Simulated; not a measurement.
SnSeS (1T monolayer (Janus)), computed twice by G0W0.

The cell holds 3 atoms: 1 Sn, 1 S and 1 Se. Its edges and angles: a = 3.788 Å, b = 3.788 Å, c = 29.300 Å, α = 90.0°, β = 90.0°, γ = 120.0°. Vacuum lies along c.

```
Sn S Se
1.0
     3.78833    0.00000    0.00000
    -1.89417    3.28079    0.00000
     0.00000    0.00000   29.30000
Sn S Se
1 1 1
Direct
  0.00000 0.00000 0.50267
  0.33333 0.66667 0.55238
  0.66667 0.33333 0.44762
```

The structure was relaxed with PBE. The runs that relaxed it are not among those shown.

The first (start PBE, 3×3×1 mesh, 328 empty bands, screening to 54 eV, PAW set soft_1 files; 8 threads of Arm Neoverse V1, shared host) gave, on its mesh: starting gap 1.45 eV, G0W0 gap 2.20 eV, mean of 1 + 4πα/V (set by the cell height) 3.43, 27 s.

The second gave: starting gap 0.97 eV, G0W0 gap 2.03 eV, mean of 1 + 4πα/V (set by the cell height) 2.36, 1.7 min.

What was changed in the input? Choose among start, files, mesh, bands and cutoff, frequency model or another key.

Changed: mesh from 3×3×1 to 6×6×1. Other changes could give like numbers; this is the one that was made.

Limits: not at the basis limit; coarse mesh for a sheet; no spin-orbit coupling.

[Paths, hosts, dates, memory and timing lines, banners, echoed tables and standing remarks are left out of the program output.]

[Logs are printed without paths, hosts, clocks, repeated set-up lines and the standing remarks that a program may print on its own settings, such as how far it seeks lower states.]

[Runs of the session that timed out or met a known fault of the program may be left out.]

[Cells called generated may have been cut or substituted from an entry of the Crystallography Open Database or the Materials Project.]

[Hosts, paths, dates, database ids (printed as entryN), source tags and the programs' standing remarks are cut or masked in the printed files.]
